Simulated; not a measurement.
# Effective band structure of Ca4Si7Ge (Si on 88 % of the Ge sites, one arrangement), part 2 of 3

Aim: the bands of Ca4Si7Ge (Si on 88 % of the Ge sites, one arrangement) unfolded onto the small cell's zone, to see what the second element does to them.

DFT, PBE, plane-wave PAW, default files, scalar-relativistic (the session's first sound run).

So far: The structure; Relaxation.

The structure was built from a prototype and need not be the compound's stable phase.

## Step 3: Effective bands

The supercell folds the bands of 4 small cells together. Projecting each state on the small cell's wave vectors undoes that and gives the initial-state part of what angle-resolved photoemission maps, without matrix elements.

Contents of input.yaml:

```yaml
crystal:
  lattice:
    - [0.0, -4.4518328642, -5.2746504527]
    - [-3.8554003538, -2.2259164321, 5.2746504527]
    - [-3.8554003538, 2.2259164321, -5.2746504527]
  atoms:
    - { symbol: Si, position: [0.3029079769, 0.1970920231, 0.3029079769] }
    - { symbol: Si, position: [0.2970387105, 0.6961379015, 0.8038620985] }
    - { symbol: Si, position: [0.8038620985, 0.6961379015, 0.2970387105] }
    - { symbol: Si, position: [0.8038620985, 0.2029612895, 0.8038620985] }
    - { symbol: Ge, position: [0.6999650035, 0.8000349965, 0.6999650035] }
    - { symbol: Si, position: [0.6978899448, 0.3029996957, 0.1970003043] }
    - { symbol: Si, position: [0.1970003043, 0.3029996957, 0.6978899448] }
    - { symbol: Si, position: [0.1970003043, 0.8021100552, 0.1970003043] }
    - { symbol: Ca, position: [0.5004732363, -0.0004732363, 0.5004732363] }
    - { symbol: Ca, position: [0.4979864463, 0.4989930619, 0.0010069381] }
    - { symbol: Ca, position: [0.0010069381, 0.4989930619, 0.4979864463] }
    - { symbol: Ca, position: [0.0010069381, 0.0020135537, 0.0010069381] }
kpoints:
  mp_grid: { grid: [6, 6, 6] }
scf:
  occupations: { method: fermi_dirac, width: 0.05 }
  n_extra_bands: 15
hamiltonian:
  xc: pbe
  pseudopotentials: { kind: paw }
output:
  forces: true
  stress: true
  efg: { contact_densities: true }
  dos:
    projected: true
    de: 0.05
    e_range: [-30, 12]
    method: { smearing: { sigma: 0.1, scheme: gaussian } }
  eigenstates:
    kpoints:
      - [0.0, 0.0, 0.0]
      - [-0.08333333, 0.08333333, -0.08333333]
      - [-0.16666667, 0.16666667, -0.16666667]
      - [-0.25, 0.25, -0.25]
      - [-0.33333333, 0.33333333, -0.33333333]
      - [-0.41666667, 0.41666667, -0.41666667]
      # [... 34 more points ...]
      - [-0.151826, -0.151826, 0.0]
      - [-0.075913, -0.075913, 0.0]
    e_range: [-9.0, 4.0]
    unfold: { supercell_matrix: [[-1, -1, 1], [-1, 1, 1], [-1, 1, -1]] }
```

The run is started by

```
dft run input.yaml --threads 4 --pin off --max-ram 12288MiB --backend cpu --events-out ev --progress --plain --runs-dir out
```

Numbers of over 12 decimals in the logs are rounded to 6 here.

What it wrote:

```text
[...]
Crystal: 12 atoms, lattice volume = 271.596 Å³
Basis set: ecut = 420 eV, 5333 PW (Γ), exchange–correlation on 96×96×96 points (8 copies of the dense FFT grid, shifted against one another)
Bands: 56, of which v1, the nominal top of the filled ones, is band 41 counted from 1 (40 counted from 0)
Symmetry: 6 space group operations
[...]
k-points: 32 of 216 (time reversal used)
[...]
SCF iter   1: F=—  HF=-16017.824700 eV  |F-HF|=—  |Δ(HF+E_count)|=         —  Δρ=1.65e-3  dr2=1.19e-2  ethr=1.77e-3  ⟨swp⟩=10.1  Hψ=9230  notcnv=0  defer=37
[...]
SCF iter   7: F=-16017.826393 eV  HF=-16017.826393 eV  |F-HF|=8.51e-9  |Δ(HF+E_count)|=   1.92e-7  Δρ=3.23e-6  dr2=4.93e-8  ethr=1.22e-10  ⟨swp⟩=12.8  Hψ=9209  notcnv=0
SCF 1 converged in 7 iterations: F = -16017.826393 eV  dr2 = 4.93e-8
[...]
NSCF: frozen V_eff on 42 k-points
SCF converged after 7 iterations
Free energy (F): -16017.826393 eV
[...]
Internal energy: -16017.805298 eV  (E = F + TS)
E sigma→0 (E₀):  -16017.815846 eV
Entropy (-TS):   -0.021096 eV (-1.758 meV/atom)
Fermi energy:    7.556024 eV
[...]
--- Forces (eV/Å), atoms counted from 1 ---
  atom   1  Si     0.00000000     0.00000000     0.00276033
  atom   2  Si     0.00000000    -0.00200431     0.00164002
  atom   3  Si    -0.00173579     0.00100216     0.00164002
  atom   4  Si     0.00173579     0.00100216     0.00164002
  atom   5  Ge    -0.00000000    -0.00000000    -0.00559211
  atom   6  Si    -0.00000000    -0.00428779    -0.00180111
  atom   7  Si    -0.00371334     0.00214390    -0.00180111
  atom   8  Si     0.00371334     0.00214390    -0.00180111
  atom   9  Ca    -0.00000000    -0.00000000     0.00281890
  atom  10  Ca     0.00000000     0.00234998     0.00016825
  atom  11  Ca     0.00203514    -0.00117499     0.00016825
  atom  12  Ca    -0.00203514    -0.00117499     0.00016825
  max |Σ_I F_I| component: 8.59e-6 eV/Å
--- Stress (GPa, compression-positive) ---
        0.330392      -0.000000       0.000000
       -0.000000       0.330392      -0.000000
        0.000000      -0.000000       0.207353
  P = ⅓ Tr σ = 0.2894 GPa (2.894 kbar)
--- PAW observables at the nuclei: V_zz in 10²¹ V/m², potentials from the cell's mean, atoms counted from 1 ---
  atom   1  Si V_zz =    -2.681865   η = 0.0000   by run symmetry: allowed
            electrostatic potential = -1359.142718 V   contact ρ = 12812.300106 e/Å³
  atom   2  Si V_zz =    -2.694655   η = 0.3238   by run symmetry: allowed
            electrostatic potential = -1359.152714 V   contact ρ = 12812.644052 e/Å³
  atom   3  Si V_zz =    -2.694655   η = 0.3238   by run symmetry: allowed
            electrostatic potential = -1359.152714 V   contact ρ = 12812.644052 e/Å³
  atom   4  Si V_zz =    -2.694655   η = 0.3238   by run symmetry: allowed
            electrostatic potential = -1359.152714 V   contact ρ = 12812.644052 e/Å³
  atom   5  Ge V_zz =    -6.146397   η = 0.0000   by run symmetry: allowed
            electrostatic potential = -4320.402001 V   contact ρ = 210254.518550 e/Å³
  atom   6  Si V_zz =    -2.555564   η = 0.0993   by run symmetry: allowed
            electrostatic potential = -1359.175125 V   contact ρ = 12812.292330 e/Å³
  atom   7  Si V_zz =    -2.555564   η = 0.0993   by run symmetry: allowed
            electrostatic potential = -1359.175125 V   contact ρ = 12812.292330 e/Å³
  atom   8  Si V_zz =    -2.555564   η = 0.0993   by run symmetry: allowed
            electrostatic potential = -1359.175125 V   contact ρ = 12812.292330 e/Å³
  atom   9  Ca V_zz =    -1.324468   η = 0.0000   by run symmetry: allowed
            electrostatic potential = -2213.671497 V   contact ρ = 41254.374484 e/Å³
  atom  10  Ca V_zz =    -1.356338   η = 0.0528   by run symmetry: allowed
            electrostatic potential = -2213.713893 V   contact ρ = 41254.401479 e/Å³
  atom  11  Ca V_zz =    -1.356338   η = 0.0528   by run symmetry: allowed
            electrostatic potential = -2213.713893 V   contact ρ = 41254.401479 e/Å³
  atom  12  Ca V_zz =    -1.356338   η = 0.0528   by run symmetry: allowed
            electrostatic potential = -2213.713893 V   contact ρ = 41254.401479 e/Å³
--- Band table (eV; the first three rows and the last of 32) ---
  k-point 0: bands = [... 37 lower, 5.6785, 5.6785, 6.5932, 6.5932, 7.5621, 7.6392, 7.6392, 9.3380, ... 11 higher]
  k-point 1: bands = [... 37 lower, 5.7837, 5.9048, 6.0323, 6.4592, 7.6318, 8.1548, 8.1621, 9.4230, ... 11 higher]
  k-point 2: bands = [... 37 lower, 6.0152, 6.0218, 6.1593, 6.3469, 7.6727, 8.7167, 8.7653, 8.8450, ... 11 higher]
  k-point 31: bands = [... 37 lower, 5.7672, 6.9355, 6.9355, 7.4809, 7.5185, 7.5185, 8.0072, 8.1486, ... 11 higher]
```

Wall time 36 s (4 threads of Arm Neoverse V1, shared host); peak memory 1 GiB; 2.4 min of CPU time.

The column dr2 measures how far the density is from self-consistency, as an energy; F and HF (Harris–Foulkes) agree once it is small.

Numbers from this step:

| Property | Result |
| --- | --- |
| pressure | 0.2894 GPa |
| zero of energy | Fermi level |
| share of occupied states in no projected shell | 0.0198 of the occupied states in the window |
| DOS at the Fermi level | 2.508 states/eV/cell |

A(k,E), total over k along the path and E. Zero: Fermi level.

Ten even steps from '0' (0.0 eV⁻¹) to '9' (4.3 eV⁻¹), each cell a mean:
```
920333101323520013499430000001
153122566321110001432630013202
334775342000010003212133210111
013443302200002123000003100040
000134100131001221000001202211
000211200001333320000000121002
003530020000000000000000000000
667333012000000000045100000000
020002100321011234322323310010
110001110013643223521540054334
200001120022115510222223312312
000000112110011033000023100021
000000013300010000000000200032
200000022222200000122200121200
120000000001000001211120001100
012000120000000001000001000000
001333112000000010000001000000
000000001100000010000000100000
000000000100001200000000110000
000000000022332100000000021233
000000000014100000000000015300
000000000121210000000000020221
```
Columns: k along the path (Å⁻¹) from 0 to 4.82 (not evenly spaced); rows upwards: E (eV) from -8.7 to 3.02.

Peaks of A(k,E) at the labelled points: for each region the eleven nearest the zero at most, each over 6 % of that point's highest, and the highest may be left out; weight and spread sum the levels within three half widths or 0.3 eV, so near peaks share levels. Peaks of the spectral function, the first 40 of 54 rows:

```tsv
point	weight on	E (eV)	A (1/eV)	weight near the peak	rms spread of levels (eV)
Γ	total	-4.38	3.169	0.99	0
Γ	total	-2.44	3.214	1.015	0.033
Γ	total	-0.96	6.287	1.967	0
Γ	total	1.78	3.227	0.98	0
Γ	total	2.92	10.89	3.972	0.083
T	total	-5.94	3.142	0.988	0
T	total	-0.62	6.3	1.961	0
T	total	0.46	3.25	0.992	0.02
T	total	1.36	3.866	0.993	0
T	total	1.66	6.703	2.975	0.144
T	total	2.42	3.394	0.99	0
H_2	total	-8.24	3.186	0.984	0
H_2	total	-7.54	3.206	0.988	0
H_2	total	-4.38	3.169	0.989	0
H_2	total	-2.68	3.19	0.989	0
H_2	total	-1.78	3.219	0.994	0
H_2	total	0.5	3.184	0.993	0
H_2	total	2.52	3.017	0.997	0.05
H_0	total	-8.24	3.186	0.984	0
H_0	total	-7.54	3.206	0.988	0
H_0	total	-4.38	3.169	0.989	0
H_0	total	-2.68	3.19	0.989	0
H_0	total	-1.78	3.219	0.994	0
H_0	total	0.5	3.184	0.993	0
H_0	total	2.52	3.017	0.997	0.05
L	total	-7.44	1.301	0.996	0.135
L	total	-7.16	2.244	0.996	0.135
L	total	-2.48	5.418	1.994	0.047
L	total	-1.8	3.157	0.998	0.025
L	total	-0.04	3.123	0.993	0.018
L	total	0.6	1.449	0.995	0.119
L	total	0.84	2.3	0.986	0.115
S_0	total	-8.06	3.414	0.982	0
S_0	total	-7.74	3.446	0.993	0
S_0	total	-4.44	3.149	0.987	0
S_0	total	-2.44	3.255	0.989	0.013
S_0	total	-1.9	3.267	0.996	0.011
S_0	total	0.42	3.183	0.995	0
S_0	total	2.34	3.155	0.983	0
S_2	total	-8.06	3.414	0.982	0
```

The DOS has structure finer than the step of the table below, so its rows give means over 1 eV, whole bins alone (the curve runs from -26.1 to 2.77 eV). Peaks (eV: height): total -24.3: 48.8, -22.1: 108; Si 3p -2.6: 7.19, -2.3: 6.64, -1.8: 8.38, -1.4: 7.14; Si 3s -10.1: 2.17, -9.6: 2.39, -9.0: 2.99, -7.3: 3.10; Ca 3d* 0.6: 3.05, 2.3: 6.69; Ge 4p -4.2: 0.510, -2.5: 0.957, -1.8: 1.28, -1.4: 1.14.

* holds the states left over by the projection beside any projected weight of its own. The DOS by E, zero at the Fermi level; means over each step; 7 of 10 lines; values in states/eV/cell:

```tsv
E (eV)	total	Si 3p	Si 3s	Ca 3d*	Ge 4p	Ca 4s	Ge 4s
-25	0.272	1.3e-4	6.5e-5	0	0	6.8e-6	0
-24	9.73	0.00393	0.00175	0	2.6e-5	3.5e-4	0
-23	0.00956	9.7e-5	1.8e-5	0	1.3e-5	1.5e-5	2.2e-6
-22	24.0	0.186	0.0293	0	0.0292	0.0233	0.00414
-21	0	0	0	0	0	0	0
-20	0	0	0	0	0	0	0
-19	0	0	0	0	0	0	0
-18	0	0	0	0	0	0	0
-17	0	0	0	0	0	0	0
-16	0	0	0	0	0	0	0
-15	0	0	0	0	0	0	0
-14	0	0	0	0	0	0	0
-13	0	0	0	0	0	0	0
-12	3.1e-4	1.8e-5	1.8e-4	0	2.4e-6	7.4e-5	3.8e-5
-11	1.73	0.220	0.988	0.00406	0.0258	0.197	0.280
-10	2.70	0.553	1.59	0.00936	0.0780	0.154	0.295
-9	3.08	0.707	1.89	0.0165	0.0888	0.0823	0.271
-8	0.717	0.201	0.413	0.00502	0.0237	0.00674	0.0641
-7	3.12	1.15	1.54	0.0316	0.164	0.00607	0.213
-6	2.34	0.833	1.08	0.0292	0.124	0.129	0.136
-5	2.24	0.887	0.921	0.0289	0.116	0.202	0.0646
-4	4.14	3.10	0.245	0.0619	0.435	0.248	0.0280
-3	6.75	5.18	0.384	0.158	0.682	0.242	0.0501
-2	7.49	5.53	0.356	0.430	0.834	0.258	0.0474
-1	5.01	3.38	0.201	0.519	0.521	0.347	0.0247
0	3.15	1.20	0.200	1.21	0.176	0.330	0.0308
1	5.47	1.94	0.449	2.46	0.275	0.271	0.0653
2	8.84	2.74	0.756	4.23	0.383	0.621	0.106
```

Simulated valence spectra by photon energy, shown to 13 eV, since a deeper line would dwarf them at some energies; the 100 % can be that line's tail at the edge; this run's widths, added to any smearing of the DOS itself: Gaussian 0.45 eV, Lorentzian 0.1 eV plus 0.08 an eV of depth. Table of intensity by binding energy, zero at the Fermi level; values in % of the maximum within 13 eV:

```tsv
binding energy (eV)	21.2 eV	60 eV	250 eV	1486.7 eV	5950 eV
-1.0	1.52	1.80	3.91	3.61	1.90
-0.5	3.17	3.31	5.15	4.74	2.69
0.0	20.9	18.3	14.8	13.3	9.27
0.5	31.5	29.4	26.5	23.0	14.7
1.0	64.0	61.8	58.5	50.0	30.2
1.5	99.5	99.1	98.3	86.5	52.6
2.0	71.5	75.9	82.3	72.2	42.2
2.5	60.4	70.2	82.5	72.2	41.5
3.0	51.3	62.3	75.7	69.8	42.8
3.5	44.0	54.1	67.8	66.5	43.2
4.0	30.7	38.4	49.9	50.4	33.3
4.5	18.4	25.4	35.3	44.3	34.1
5.0	16.3	25.9	37.3	59.1	51.6
5.5	18.2	30.0	43.6	74.7	68.4
6.0	16.5	28.2	41.7	73.3	68.2
6.5	16.1	28.2	42.1	74.6	69.2
7.0	16.8	30.3	45.5	81.7	77.1
7.5	13.2	24.8	38.7	69.6	66.2
8.0	9.26	18.4	30.5	55.2	52.3
8.5	11.9	24.6	39.8	75.8	73.1
9.0	14.7	31.1	49.6	97.6	96.2
9.5	14.1	30.5	49.4	98.4	99.0
10.0	12.5	27.2	45.6	90.8	91.7
10.5	10.2	23.1	40.6	80.8	82.9
11.0	7.08	16.8	32.2	61.6	62.2
11.5	-	9.13	21.7	35.9	33.1
12.0	-	4.97	16.4	22.0	17.2
12.5	-	3.32	14.8	17.0	11.0
```

Maxima picked by a test of local sharpness, so broad peaks and shoulders can be missing; peaks within 0.45 eV of a curve's cut are left out. Valence peaks, by row:

```tsv
photon energy (eV)	binding energy (eV)	height (% of the maximum within 13 eV)	main shell	its share (%)
21.2	9.1	14.83	Si 3s	58.93
21.2	6.9	16.82	Si 3s	41.74
21.2	5.45	18.26	Si 3s	33.94
21.2	1.55	100	Ca 3d*	45.39
60	24.2	45.93	Ge 3d	84.11
60	22.25	46.88	Ca 3p	80.53
60	9.15	31.52	Si 3s	70.15
60	7	30.3	Si 3s	58.89
60	5.45	30.1	Si 3s	52.05
60	2.55	70.29	Si 3p	75.3
60	1.55	100	Si 3p	58.5
250	24.2	780.9	Ge 3d	85.85
250	22.25	735.7	Ca 3p	80.53
250	9.2	50.43	Si 3s	62.21
250	7.05	45.58	Si 3s	55.64
250	5.5	43.67	Si 3s	51.27
250	2.55	82.92	Si 3p	74.79
250	1.6	100	Si 3p	68.94
1487	24.1	461.2	Ge 3d	73.73
1487	22.2	674.1	Ca 3p	89.23
1487	9.25	100	Si 3s	71.46
1487	7.05	81.92	Si 3s	70.77
1487	5.55	74.95	Si 3s	68.38
1487	2.6	72.9	Si 3p	37.3
1487	1.6	88.44	Si 3p	34.25
5950	22.15	179.8	Ca 3p	94.59
5950	9.3	100	Si 3s	65.37
5950	7.1	77.54	Si 3s	68.52
5950	5.6	68.95	Si 3s	68.26
5950	3.35	43.85	Si 3s	41.69
5950	1.6	53.72	Si 3s	35.08
```

The intensity has structure finer than the step of the table below, so its rows give means over 2 eV, whole bins alone (the curve runs from -26.1 to 1.38 eV). Peaks (eV: height): Si K-beta -1.9: 100.0; Si K-beta, E along x -2.5: 86.6; Si K-beta, E along y -2.5: 86.6; Si K-beta, E along z -1.5: 160; Si L2,3 -9.2: 100.0, -6.9: 79.8.

Shapes are the site's partial DOS without matrix elements, which overweights lines from ligand s bands. The intensity by emission energy less the core level's binding energy, zero at the Fermi level; means over each step; 7 of 10 lines; values in % of the unpolarised maximum:

```tsv
emission energy less the core level's binding energy (eV)	Si K-beta	Si K-beta, E along x	Si K-beta, E along y	Si K-beta, E along z	Si L2,3	Ge K-beta valence	Ge K-beta valence, E along x
-24	0.527	0.407	0.407	0.766	0.468	1.12	0.926
-22	1.06	0.778	0.778	1.63	0.862	1.63	1.33
-20	0.529	0.442	0.442	0.704	0.634	1.39	1.23
-18	0.420	0.404	0.404	0.451	0.806	1.42	1.35
-16	0.539	0.554	0.554	0.508	1.35	1.87	1.86
-14	0.898	0.965	0.965	0.765	3.08	2.93	3.03
-12	2.68	2.95	2.95	2.13	19.7	5.98	6.49
-10	9.48	11.8	11.8	4.78	84.5	12.8	15.2
-8	13.5	18.0	18.0	4.44	73.0	20.3	23.8
-6	21.4	22.5	22.5	19.3	72.1	33.8	33.1
-4	57.7	52.1	52.1	68.9	30.6	68.6	61.3
-2	93.4	72.5	72.5	135	23.5	94.1	76.2
0	23.5	13.8	13.8	42.5	5.46	42.0	30.7
```

Window up to 2.8 eV. Shell moments, by row:

```tsv
element	shell	occupied states an atom	centre of occupied part (eV)	rms width of occupied part (eV)	centre up to the window's top (eV)	rms width up to the window's top (eV)
Si	3s	1.383	-7.507	2.743	-6.23	4.076
Si	3p	3.178	-3.598	2.898	-2.459	3.352
Ge	4s	1.485	-8.138	2.713	-6.845	4.175
Ge	4p	3.167	-3.52	2.908	-2.4	3.337
Ge	3d	9.997	-24.3	0.387	-24.3	0.4727
Ca	4s	0.4956	-4.764	3.899	-2.193	4.364
Ca	3p	5.931	-22.15	0.08736	-22.15	0.08736
Ca	4p	0.05777	-4.808	3.101	-4.344	3.405
Ca	3d*	0.3662	-2.031	1.821	1.209	1.623
```

Shapes are the site's partial DOS without matrix elements, which overweights lines from ligand s bands. Emission peaks, by row:

```tsv
line	energy (eV)	height (%)
Si K-beta	-1.9	100
Si K-beta, E along x	-9	15.82
Si K-beta, E along x	-6.85	24.61
Si K-beta, E along x	-2.5	86.68
Si K-beta, E along y	-9	15.82
Si K-beta, E along y	-6.85	24.61
Si K-beta, E along y	-2.5	86.68
Si K-beta, E along z	-1.55	159.9
Si L2,3	-9.2	100
Si L2,3	-6.95	79.85
Si L2,3	-3.3	26.9
Si L2,3	-1.65	26.09
Ge K-beta valence	-2.2	100
Ge K-beta valence, E along x	-2.45	83.26
Ge K-beta valence, E along y	-2.45	83.26
Ge K-beta valence, E along z	-1.85	137.8
Ge L3-N1	-9.8	100
Ge L3-N1	-7.25	66.05
```

Recipe: projected DOS times atomic cross section and asymmetry factor (linear light, 0° from the polarisation), occupied states only, Fermi edge at 20 K, a Lorentzian width of 0.1 eV growing by 0.08 eV per eV of binding energy, and a resolution of 0.45 eV. Curves are cut 10 eV under the photon energy, above any shell that the free atom's threshold puts out of reach, or at the lower edge of the window: 11.2 eV at 21.2 eV, 26.1 eV at 60 eV, 26.1 eV at 250 eV, 26.1 eV at 1486.7 eV and 26.1 eV at 5950 eV. A star in tables and legends marks shells that hold the states left over by the projection (2.0 % of the filled ones), a stand-in for orbitals that the files don't project on. Matrix elements of the solid and inelastic losses aren't modelled, nor non-dipole terms, which matter above 3 keV.

How the area divides among the shells (%):

```tsv
shell	21.2 eV	60 eV	250 eV	1486.7 eV	5950 eV
Si 3s	15.8	20.3	4.5	12.5	31.4
Si 3p	24.4	32.4	6.0	3.2	1.6
Ge 4s	0.0	1.6	0.5	2.7	12.7
Ge 4p	28.4	0.3	0.5	2.4	3.9
Ge 3d	0.0	17.6	47.9	30.0	10.1
Ca 4s	2.1	1.0	0.2	0.8	2.7
Ca 3p	0.0	16.2	39.8	48.4	37.5
Ca 3d*	29.2	10.5	0.5	0.1	0.0
```

States with weight above 0.08 nearest the zero at Γ of the zone, within the window kept, -8.9 to 3.0 eV (levels that the program groups as degenerate share a row):

```tsv
E (eV)	weight, total
-4.38	0.99
-2.43	1.00
-0.96	1.97
1.78	0.98
2.89	1.95
2.94	1.68
```

States with weight above 0.08 nearest the zero at T of the zone, within the window kept, -8.9 to 3.0 eV (levels that the program groups as degenerate share a row):

```tsv
E (eV)	weight, total
-5.95	0.99
-0.62	1.96
0.45	0.97
1.36	0.99
1.67	1.98
2.43	0.99
```

States with weight above 0.08 nearest the zero at H2 of the zone, within the window kept, -8.9 to 3.0 eV (levels that the program groups as degenerate share a row):

```tsv
E (eV)	weight, total
-8.25	0.98
-7.54	0.99
-4.38	0.99
-2.67	0.99
-1.78	0.99
0.50	0.99
2.47	0.20
2.53	0.76
```

States with weight above 0.08 nearest the zero at H0 of the zone, within the window kept, -8.9 to 3.0 eV (levels that the program groups as degenerate share a row):

```tsv
E (eV)	weight, total
-8.25	0.98
-7.54	0.99
-4.38	0.99
-2.67	0.99
-1.78	0.99
0.50	0.99
2.47	0.20
2.53	0.76
```

The largest force component on a free atom is 0.006 eV/Å, so the atoms are at rest for these settings too. At the Fermi level the DOS is 2.51 states/eV a cell.

[end of part 2 of 3]

[Logs are printed without paths, hosts, clocks, repeated set-up lines and the standing remarks that a program may print on its own settings, such as how far it seeks lower states.]

[Hosts, paths, dates, database ids (printed as entryN), source tags and the programs' standing remarks are cut or masked in the printed files.]

[Maps of the electrostatic potential energy from the program leave out the sawtooth potential of an applied field or a dipole correction, so their vacuum need not be flat; work functions include it.]
